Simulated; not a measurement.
Entries from a set of simulations; values are calculated unless marked as measured.

```xyz
11
Lattice="3.840 0.000 0.000 0.000 5.431 0.000 0.000 0.000 24.450" Properties=species:S:1:pos:R:3 subject="Simulated STM of Ir(110)-(2x1)-F, top site" method="plane-wave DFT, PBE-D3(BJ), built-in PAW; Tersoff-Hamann images (and 3 further levels or steps)" program="unnamed code" settings_of_one_run="cutoff 600 eV, 16×12×1 k-mesh, Fermi-Dirac occupations, smearing width 0.05 eV, surface Ir(110)-(2x1)-F, top site, biases (-0.3, -1, -2, 0.3, 1, 2) V, heights (3, 5) Å, PAW set soft 2" cost="6 runs, 9.3 min in all on 4 threads of Intel Xeon Platinum 8488C (Sapphire Rapids), shared host (the runs of this entry)" notes="This run has no spin polarisation although its electron count is odd. The program’s warnings: published levels not confirmed and xc potential rough in thin density. The in-plane cell was held at the value typed in, not relaxed. Spin-orbit coupling is left out, which matters for the bands of elements this heavy." work_function="6.74 eV" filled_states_sample_bias_minus_0p3_v_setpoint_the_mean_density_at_3_a="corrugation 0.55 Å, highest over F" filled_states_sample_bias_minus_0p3_v_setpoint_the_mean_density_at_5_a="corrugation 0.28 Å, highest over F" filled_states_sample_bias_minus_1_v_setpoint_the_mean_density_at_3_a="corrugation 0.60 Å, highest over F" filled_states_sample_bias_minus_1_v_setpoint_the_mean_density_at_5_a="corrugation 0.33 Å, highest over F" filled_states_sample_bias_minus_2_v_setpoint_the_mean_density_at_3_a="corrugation 0.70 Å, highest over F" filled_states_sample_bias_minus_2_v_setpoint_the_mean_density_at_5_a="corrugation 0.37 Å, highest over F" empty_states_sample_bias_plus_0p3_v_setpoint_the_mean_density_at_3_a="corrugation 0.46 Å, highest 0.7 Å off the nearest upper atom (F)" empty_states_sample_bias_plus_0p3_v_setpoint_the_mean_density_at_5_a="corrugation 0.18 Å, highest over F" empty_states_sample_bias_plus_1_v_setpoint_the_mean_density_at_3_a="corrugation 0.22 Å, highest over F" empty_states_sample_bias_plus_1_v_setpoint_the_mean_density_at_5_a="corrugation 0.11 Å, highest over Ir" empty_states_sample_bias_plus_2_v_setpoint_the_mean_density_at_3_a="corrugation 0.65 Å, highest over F" empty_states_sample_bias_plus_2_v_setpoint_the_mean_density_at_5_a="corrugation 0.34 Å, highest over F"
Ir    0.000    0.000    8.500
Ir    0.000    2.715    8.500
Ir    1.920    1.358    9.858
Ir    1.920    4.073    9.858
Ir    0.000    0.000   11.199
Ir    0.000    2.715   11.178
Ir    1.920    1.343   12.643
Ir    1.920    4.087   12.643
Ir    0.000    0.000   13.864
Ir    0.000    2.715   13.781
F     0.000    0.000   15.791
```

[Logs are printed without paths, hosts, clocks, repeated set-up lines and the standing remarks that a program may print on its own settings, such as how far it seeks lower states.]

[Hosts, paths, dates, database ids (printed as entryN), source tags and the programs' standing remarks are cut or masked in the printed files.]
